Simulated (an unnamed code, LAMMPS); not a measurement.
# Free surface of aqueous N(CH3)4+ and formate, 4.3 mol of salt per kg of water at 300 K (180 atoms): cheaper and dearer calculations compared, part 2 of 3

Aim: see how far forces, energy and gap of free surface of aqueous N(CH3)4+ and formate, 4.3 mol of salt per kg of water at 300 K (180 atoms) move when the settings change, and what each change costs. A setting counts as converged where the r.m.s. difference of forces stays under 1 % of the r.m.s. force.

unnamed code; Kohn-Sham DFT, PBE+D4, PAW (set soft_2), plane waves.

The cell: 15 C, 3 N, 117 H and 45 O. The network of contacts between molecules at the start is that of the classical potential that made the cell. The concentration wasn't checked against solubility and may exceed it. Only the Γ point is sampled in the main run, in a cell whose shortest periodic width is 11 Å.

So far. Step 4 (Own harder PAW set (930 eV)): Forces differ from the reference by 9.9 meV/Å r.m.s., 1.4 % of their size; the gap by +0.0067 eV. It took 99 s and 12 cycles; the reference's time can't be set against it, since the two runs asked for unlike analyses. Step 5 (Support functions high): The refusal is over memory: the job needs 16.02 GiB where 15.50 GiB were allowed.

### 6. Support functions high

Level of this step: Kohn-Sham DFT, PBE+D4, PAW (set soft_2), localised support functions (high) (unnamed code).

After the refusal for memory the run is tried again with basis.xc_grid typed, in the hope of saving memory. Against the reference, the basis becomes support functions and the exchange-correlation grid changes.

input.yaml

```yaml
crystal:
  lattice:
    - [11.09202, 0.0, 0.0]
    - [0.0, 11.09202, 0.0]
    - [0.0, 0.0, 24.1659]
  atoms:
    [... the 180 atom lines of step 3 ...]
kpoints:
  mp_grid: { grid: [1, 1, 1] }
hamiltonian:
  xc: pbe
  dispersion: d4
scf:
  occupations: { method: fixed }
  eigensolver: { kind: { support_functions: { accuracy: high } } }
  mixing: { beta: 0.2 }
  max_iter: 150
output:
  forces: true
  populations: true
  dos:
    method: { smearing: { sigma: 0.1 } }
    de: 0.1
    projected: { site_lists: { C: [C], H: [H], "N": ["N"], O: [O] } }
  eigenvalues: true
basis:
  xc_grid: 1
```

On the command line:

```bash
$ dft run input.yaml --threads 8 --pin off --max-ram 15872MiB --backend cpu --events-out ev --progress --plain --runs-dir out
```

Numbers of over 12 decimals in the logs are rounded to 6 here.

The program printed:

```text
Warning: scf.eigensolver.kind.support_functions: disabling space-group detection — the functions' gradient is summed over unrotated k-points, so no spatial operation reduces the k-mesh or symmetrises the density; time reversal is kept, so that k and −k are solved as one point where they differ and the mesh holds both, and exact exchange and, on two spinor components, a DFT+U term hold to it where the run has them: [...]
Warning: basis.ecutwfc = 631 eV, auto-derived: no grid that the accuracy of the support functions lays serves the files at the lower one that their records recommend; a deck with other species or settings can derive another value
Warning: support functions under the default level of basis.xc_grid: at basis.xc_grid: 1 exchange and correlation are summed on fewer points, where forces can miss the bounds of the functions' level; take no difference of energies between a run at 1 and one at another level, and run at basis.xc_grid: [...]
settings of this run that can trade accuracy for cost: scf.eigensolver.kind.support_functions [...]
Engine: dft, x86_64-unknown-linux-gnu
Pseudopotentials: kind: paw
Pseudopotential: C, paw, valence charge 4, recommended cutoff 420 eV (normal), C.paw
Pseudopotential: N, paw, valence charge 5, recommended cutoff 420 eV (normal), N.paw
Pseudopotential: H, paw, valence charge 1, recommended cutoff 420 eV (normal), H.paw
Pseudopotential: O, paw, valence charge 6, recommended cutoff 420 eV (normal), O.paw
[... 5 lines on functional and potentials left out ...]
Error: memory limit exceeded: the `scf loop` phase needs 15.93 GiB against the run's memory maximum of 15.50 GiB; largest carriers: support functions 10.39 GiB, kept support functions 1.88 GiB, density mixer 1.28 GiB, iteration grids 0.74 GiB, unmodelled-tail allowance 0.47 GiB; [...]
with nothing else changed it takes a maximum of at least 15.94 GiB, with nothing to spare, and 17.53 GiB leaves up to a tenth: --max-ram 17.53GiB where that set the maximum, else more of the term that did, and with no share typed, where 17.53 GiB is over 0.88 of the host's memory or its container's limit, [...]
```

It took 6.9 s on 8 threads of Intel Xeon Platinum 8259CL at 2.50GHz (Skylake/Cascade Lake), shared host; peak memory 1.1 GiB.

The run ended with an error.

The program's message: “Error: memory limit exceeded: the `scf loop` phase needs 15.93 GiB against the run's memory maximum of 15.50 GiB; largest carriers: support functions 10.39 GiB, kept support functions 1.88 GiB, densit …”

The refusal is over memory: the job needs 15.93 GiB where 15.50 GiB were allowed.

### 7. K-mesh 2×2×1

A denser mesh tests the sampling of the Brillouin zone.

This step: Kohn-Sham DFT, PBE+D4, PAW (set soft_2), plane waves (unnamed code).

input.yaml, the sections that differ from step 6:

```yaml
kpoints:
  mp_grid: { grid: [2, 2, 1] }
scf:
  occupations: { method: fixed }
# crystal, hamiltonian, output: as in step 6
# basis: removed
```

The program printed:

```text
[...]
Crystal: 180 atoms, lattice volume = 2973.201 Å³
Basis set: ecut = 420 eV, 58221 PW (Γ), exchange–correlation on 150×150×324 points (8 copies of the dense FFT grid, shifted against one another)
Bands: 411, of which v1, the nominal top of the filled ones, is band 231 counted from 1 (230 counted from 0)
Symmetry: 1 space group operations
[...]
k-points: 4
[...]
SCF iter   1: F=—  HF=-32329.650980 eV  |F-HF|=—  |Δ(HF+E_count)|=         —  Δρ=3.14e-3  dr2=4.29e-1  ethr=1.77e-3  ⟨swp⟩=5.0  Hψ=5813  notcnv=0  defer=708
[...]
SCF iter   8: F=—  HF=-32329.477937 eV  |F-HF|=—  |Δ(HF+E_count)|=   1.95e-6  Δρ=5.45e-6  dr2=6.25e-7  ethr=6.63e-10  ⟨swp⟩=2.0  Hψ=1871  notcnv=0  defer=700
SCF iter   9: F=-32329.477937 eV  HF=-32329.477937 eV  |F-HF|=5.23e-9  |Δ(HF+E_count)|=   1.97e-7  Δρ=1.81e-6  dr2=6.78e-8  ethr=2.16e-11  ⟨swp⟩=21.0  Hψ=14499  notcnv=0
SCF 1 converged in 9 iterations: F = -32329.477937 eV  dr2 = 6.78e-8
[...]
SCF converged after 9 iterations
Free energy (F): -32329.477937 eV
[...]
Internal energy: -32329.477937 eV  (E = F + TS)
E sigma→0 (E₀):  -32329.477937 eV
Fermi energy:    -3.020965 eV
[...]
Σ components = -32329.477937   (vs F -32329.477937, Δ=0.00e0)
--- Forces (eV/Å), atoms counted from 1 ---
  atom   1  C      0.16138232    -1.69585516    -1.35304222
  atom   2  N      0.41667674     0.05261770    -2.17245477
  atom   3  C      0.85085407    -0.68396840    -1.67970213
  atom   4  C      0.24228074     2.76830773     0.35422654
[...]
atom 180  H      0.53383939     0.23659798    -0.00007757
  max |Σ_I F_I| component: 2.73e-4 eV/Å
--- Band table (eV) ---
[...]
--- Löwdin populations: 180 sites ---
  site symbol       q [e]
     0      C      4.4009
     1      N      4.8471
     2      C      4.3633
[...]
179      H      0.6185
  spilling = 0.012272 (of n_electrons = 462.000000)
```

Elapsed: 87 s, on 8 threads; peak memory 13 GiB.

The program notes that it cut back its work space to fit the memory limit.

Forces differ from the reference by 1.4 meV/Å r.m.s., 0.19 % of their size, well within a tolerance of 1 %. It took 87 s and 9 cycles; the reference's time can't be set against it, since the two runs asked for unlike analyses.

### 8. Functional PBE0+D4

PBE0 mixes in a quarter of exact exchange at all ranges. Besides, the parameters of the dispersion term change with the functional.

This step: Kohn-Sham DFT, PBE0+D4, PAW (set soft_2), plane waves (unnamed code).

input.yaml, the sections that differ from step 7:

```yaml
kpoints:
  mp_grid: { grid: [1, 1, 1] }
hamiltonian:
  xc: pbe0
  dispersion: d4
output:
  forces: true
  populations: intrinsic
  dos:
    method: { smearing: { sigma: 0.15 } }
    de: 0.1
    projected: { site_lists: { C: [C], H: [H], "N": ["N"], O: [O] } }
  eigenvalues: true
# crystal, scf: as in step 7
```

The program printed:

```text
[...]
davidson cushion auto → on  (no smearing: the cushion is to keep the highest requested band from converging to the state above it; pin scf.eigensolver.cushion to override)
Crystal: 180 atoms, lattice volume = 2973.201 Å³
Basis set: ecut = 420 eV, 58221 PW (Γ), exchange–correlation on 150×150×324 points (8 copies of the dense FFT grid, shifted against one another)
Bands: 411, of which v1, the nominal top of the filled ones, is band 231 counted from 1 (230 counted from 0)
Symmetry: 1 space group operations
[...]
k-points: 1
[...]
SCF iter   1: F=—  HF=-32329.126180 eV  |F-HF|=—  |Δ(HF+E_count)|=         —  Δρ=3.14e-3  dr2=4.31e-1  ethr=1.77e-3  ⟨swp⟩=12.0  Hψ=2642  notcnv=0
[...]
iter 5 solved again at ethr=8.86e-8 eV; its pass at ethr=1.72e-6 eV (dr2=4.10e-4 eV) is discarded
SCF iter   5: F=-32328.967059 eV  HF=-32328.966813 eV  |F-HF|=2.46e-4  |Δ(HF+E_count)|=   8.57e-4  Δρ=1.47e-4  dr2=4.10e-4  ethr=8.86e-8  ⟨swp⟩=3.0  Hψ=2217  notcnv=0
SCF 1 stopped early in 5 iterations: F = -32328.967059 eV  dr2 = 4.10e-4
[...]
Exchange kernel: α = 0.2500, full range, Wigner–Seitz truncation, v(0) = 6635.4717 eV·Å³, q-mesh 1×1×1, nearest image of the exchange supercell L = 11.09 Å, pair-density grid 54×54×120, without the augmentation charges, whose exchange is taken in its separable form (sized by the pseudopotential files, 75×75×162 at the most)
Frozen-core exchange: fock
SCF iter   1: F=—  HF=-32327.975359 eV  |F-HF|=—  |Δ(HF+E_count)|=         —  Δρ=4.42e-3  dr2=4.34e-1  ethr=8.87e-7  ⟨swp⟩=15.0  Hψ=2682  notcnv=0
[...]
SCF iter   6: F=—  HF=-32328.012465 eV  |F-HF|=—  |Δ(HF+E_count)|=   5.00e-4  Δρ=6.96e-5  dr2=1.25e-4  ethr=2.88e-7  ⟨swp⟩=4.0  Hψ=1205  notcnv=0
SCF iter   7: F=-32328.012424 eV  HF=-32328.012431 eV  |F-HF|=6.09e-6  |Δ(HF+E_count)|=   3.40e-5  Δρ=2.23e-5  dr2=1.48e-5  ethr=2.53e-8  ⟨swp⟩=4.0  Hψ=1181  notcnv=0
SCF 2 stopped early in 7 iterations: F = -32328.012424 eV  dr2 = 1.48e-5
  Residual-converged pass: ⟨swp⟩=4.0  Hψ=959  notcnv=0  max |occ|·‖R‖ = 6.4e-6 eV (tolerance 6.7e-6 eV)  dr2=1.49e-5  dr2_onsite=5.19e-7  max |Δocc| = 0.0e0
[...]
hybrid outer 1: dexx = +1.954e-1 eV, tail = 1.89e-4 eV
[...]
Frozen-core exchange: fock
SCF iter   1: F=—  HF=-32328.011212 eV  |F-HF|=—  |Δ(HF+E_count)|=         —  Δρ=2.75e-5  dr2=1.36e-5  ethr=2.04e-7  ⟨swp⟩=7.0  Hψ=1173  notcnv=0
[...]
SCF iter   5: F=-32328.011213 eV  HF=-32328.011213 eV  |F-HF|=1.49e-9  |Δ(HF+E_count)|=   6.87e-9  Δρ=4.99e-7  dr2=1.77e-8  ethr=7.89e-12 (applied; sched 7.64e-12)  ⟨swp⟩=4.0  Hψ=1229  notcnv=0
SCF 3 converged in 5 iterations: F = -32328.011213 eV  dr2 = 1.77e-8
[...]
hybrid outer 2: dexx = +4.113e-6 eV, tail = 6.96e-8 eV, Δε = 1.07e-3 eV (about 2.18e-5 eV left of the loop's levels), ΔF = 4.67e-3 eV/Å (tail 4.54e-4)
hybrid SCF converged: 2 outer / 12 inner (+5 warm-up), last move |dexx| = 4.11e-6 eV, tail = 6.96e-8 eV
Stability not checked: this state was not tested for a lower state beside it, because the functional holds exact exchange (a hybrid, or Hartree-Fock), whose exchange loop this test does not read (fock_operator; see scf.lower_state_search)
Free energy (F): -32328.011214 eV
Frozen-core exchange: fock
[...]
Internal energy: -32328.011214 eV  (E = F + TS)
E sigma→0 (E₀):  -32328.011214 eV
Fermi energy:    -4.788037 eV
[...]
Σ components = -32328.011214   (vs F -32328.011214, Δ=-1.46e-11)
--- Forces (eV/Å), atoms counted from 1 ---
  atom   1  C      0.10324684    -1.74187857    -1.49795280
  atom   2  N      0.42082124     0.02849246    -2.28895384
  atom   3  C      0.95920697    -0.76983529    -1.63291100
  atom   4  C      0.36296609     2.97366785     0.24047339
[...]
atom 180  H      1.03023545    -0.08946671     0.14389553
  max |Σ_I F_I| component: 9.14e-4 eV/Å
--- Band table (eV) ---
[...]
--- intrinsic populations: 180 sites ---
  site symbol       q [e]
     0      C      4.4720
     1      N      4.9046
     2      C      4.4288
[...]
179      H      0.6143
  spilling = 0.000000 (of n_electrons = 462.000000)
```

The job ended after 5.2 min (8 threads; peak memory 8.6 GiB).

Forces differ from the reference by 318 meV/Å r.m.s., 44 % of their size; the gap by +2.9 eV. It took 5.2 min and 17 cycles; the reference's time can't be set against it, since the two runs asked for unlike analyses.

### 9. Functional LDA (no dispersion)

LDA has no gradient correction and tends to overbind. Besides, the dispersion term is dropped.

This step: Kohn-Sham DFT, LDA, PAW (set soft_2), plane waves (unnamed code).

input.yaml, as its differences from that of step 8:

```diff
@@ -10,4 +10,3 @@
 hamiltonian:
-  xc: pbe0
-  dispersion: d4
+  xc: lda
 scf:
@@ -16,3 +15,3 @@
   forces: true
-  populations: intrinsic
+  populations: true
   dos:
```

The program printed:

```text
[...]
Crystal: 180 atoms, lattice volume = 2973.201 Å³
Basis set: ecut = 420 eV, 58221 PW (Γ)
Bands: 411, of which v1, the nominal top of the filled ones, is band 231 counted from 1 (230 counted from 0)
Symmetry: 1 space group operations
[...]
k-points: 1
[...]
SCF iter   1: F=—  HF=-31592.797957 eV  |F-HF|=—  |Δ(HF+E_count)|=         —  Δρ=6.44e-3  dr2=9.62e-1  ethr=1.77e-3  ⟨swp⟩=5.0  Hψ=1449  notcnv=0  defer=177
[...]
SCF iter   9: F=—  HF=-31592.467782 eV  |F-HF|=—  |Δ(HF+E_count)|=   1.19e-7  Δρ=2.49e-6  dr2=1.41e-7  ethr=2.36e-10  ⟨swp⟩=2.0  Hψ=459  notcnv=0  defer=176
SCF iter  10: F=-31592.467782 eV  HF=-31592.467782 eV  |F-HF|=3.21e-9  |Δ(HF+E_count)|=   2.14e-9  Δρ=8.24e-7  dr2=1.27e-8  ethr=2.16e-11  ⟨swp⟩=23.0  Hψ=3505  notcnv=0
SCF 1 converged in 10 iterations: F = -31592.467782 eV  dr2 = 1.27e-8
[...]
SCF converged after 10 iterations
Free energy (F): -31592.467782 eV
[...]
Internal energy: -31592.467782 eV  (E = F + TS)
E sigma→0 (E₀):  -31592.467782 eV
Fermi energy:    -3.228347 eV
[...]
Σ components = -31592.467782   (vs F -31592.467782, Δ=0.00e0)
--- Forces (eV/Å), atoms counted from 1 ---
  atom   1  C     -0.45506832    -2.31735157    -1.62344339
  atom   2  N      0.40545936     0.07329479    -2.13853181
  atom   3  C      1.45187653    -1.16236227    -1.25098619
  atom   4  C      0.51952192     3.15646330    -0.17479368
[...]
atom 180  H      0.21958730     0.39573447    -0.00697721
  max |Σ_I F_I| component: 4.04e-3 eV/Å
--- Band table (eV) ---
[...]
--- Löwdin populations: 180 sites ---
  site symbol       q [e]
     0      C      4.4381
     1      N      4.8335
     2      C      4.3992
[...]
179      H      0.6182
  spilling = 0.011609 (of n_electrons = 462.000000)
```

Wall time 20 s (8 threads); peak memory 3.4 GiB.

Keys that differ from the reference: hamiltonian.dispersion removed and hamiltonian.xc = "lda".

Forces differ from the reference by 214 meV/Å r.m.s., 30 % of their size; the gap by -0.24 eV.

### 10. Functional r2SCAN+D4 (500 eV)

The meta-GGA r2SCAN uses the kinetic energy density as well as the density and its gradient. Besides, the parameters of the dispersion term change with the functional and the cutoff goes from 420 to 500 eV.

This step: Kohn-Sham DFT, r2SCAN+D4, PAW (set soft_2), plane waves (unnamed code).

input.yaml, the sections that differ from step 9:

```yaml
hamiltonian:
  xc: r2scan
  dispersion: d4
output:
  forces: true
  populations: intrinsic
  dos:
    method: { smearing: { sigma: 0.08 } }
    de: 0.1
    projected: { site_lists: { C: [C], H: [H], "N": ["N"], O: [O] } }
  eigenvalues: true
# crystal, kpoints, scf: as in step 9
```

The program printed:

```text
[...]
Crystal: 180 atoms, lattice volume = 2973.201 Å³
Basis set: ecut = 500 eV, 75385 PW (Γ), exchange–correlation on 324×324×720 points (64 copies of the dense FFT grid, shifted against one another)
Bands: 411, of which v1, the nominal top of the filled ones, is band 231 counted from 1 (230 counted from 0)
Symmetry: 1 space group operations
[...]
k-points: 1
[...]
SCF iter   1: F=—  HF=-32397.540286 eV  |F-HF|=—  |Δ(HF+E_count)|=         —  Δρ=5.39e-3  dr2=1.03e0  dr2_τ=9.52e0  ethr=1.77e-3  ⟨swp⟩=5.0  Hψ=1458  notcnv=0  defer=177
[...]
SCF iter   8: F=—  HF=-32394.829618 eV  |F-HF|=—  |Δ(HF+E_count)|=   7.61e-6  Δρ=4.96e-6  dr2=4.62e-7  dr2_τ=9.62e-8  ethr=1.55e-9  ⟨swp⟩=2.0  Hψ=464  notcnv=0  defer=177
SCF iter   9: F=-32394.829620 eV  HF=-32394.829620 eV  |F-HF|=4.44e-8  |Δ(HF+E_count)|=   1.28e-6  Δρ=1.79e-6  dr2=7.54e-8  dr2_τ=1.22e-8  ethr=2.16e-11  ⟨swp⟩=22.0  Hψ=3823  notcnv=0
SCF 1 converged in 9 iterations: F = -32394.829620 eV  dr2 = 7.54e-8
[...]
SCF converged after 9 iterations
Free energy (F): -32394.829620 eV
[...]
Internal energy: -32394.829620 eV  (E = F + TS)
E sigma→0 (E₀):  -32394.829620 eV
Fermi energy:    -3.442574 eV
[...]
Σ components = -32394.829620   (vs F -32394.829620, Δ=0.00e0)
--- Forces (eV/Å), atoms counted from 1 ---
  atom   1  C      0.32249439    -1.54438913    -1.37449677
  atom   2  N      0.41666424     0.03608079    -2.26136360
  atom   3  C      0.73166423    -0.59264041    -1.73720761
  atom   4  C      0.23683141     2.80080549     0.44049781
[...]
atom 180  H      0.90562908    -0.01591838     0.10610462
  max |Σ_I F_I| component: 1.05e-4 eV/Å
--- Band table (eV) ---
[...]
--- intrinsic populations: 180 sites ---
  site symbol       q [e]
     0      C      4.4719
     1      N      4.9006
     2      C      4.4284
[...]
179      H      0.6164
  spilling = -0.000000 (of n_electrons = 462.000000)
```

The job ended after 50 s (8 threads; peak memory 7.7 GiB; 6.2 min of CPU time).

Forces differ from the reference by 235 meV/Å r.m.s., 33 % of their size; the gap by +0.62 eV. It took 50 s and 9 cycles; the reference's time can't be set against it, since the two runs asked for unlike analyses.

Runs without a result: support functions high (refused); support functions high (refused).

### 11. The ladder side by side

Each row is set against the plane-wave reference (Kohn-Sham DFT, PBE+D4, PAW (set soft_2), plane waves; r.m.s. force component 0.719 eV/Å). Energies are set beside the reference only for runs with its functional, potentials and electron count. Times are for 8 threads of Intel Xeon Platinum 8259CL at 2.50GHz (Skylake/Cascade Lake), shared host. The reference's time includes grids, which some other runs skip.

```csv
run,"Δ force, r.m.s. (meV/Å)",share of r.m.s. force (%),Δ energy (meV/atom),Δ gap (eV),cycles,time,host memory (GiB)
reference,-,-,-,-,9,26 s,3.7
own harder PAW set (930 eV),9.93,1.38,-,0.0067,12,99 s,12
k-mesh 2×2×1,1.37,0.191,-0.0276,0.0013,9,87 s,13
functional PBE0+D4,318,44.3,-,2.85,17,5.2 min,8.6
functional LDA (no dispersion),214,29.8,-,-0.244,10,20 s,3.4
functional r2SCAN+D4 (500 eV),235,32.6,-,0.615,9,50 s,7.7
```

(Part 2 of 3 ends here.)

[Logs are printed without paths, hosts, clocks, repeated set-up lines and the standing remarks that a program may print on its own settings, such as how far it seeks lower states.]

[Hosts, paths, dates, database ids (printed as entryN), source tags and the programs' standing remarks are cut or masked in the printed files.]
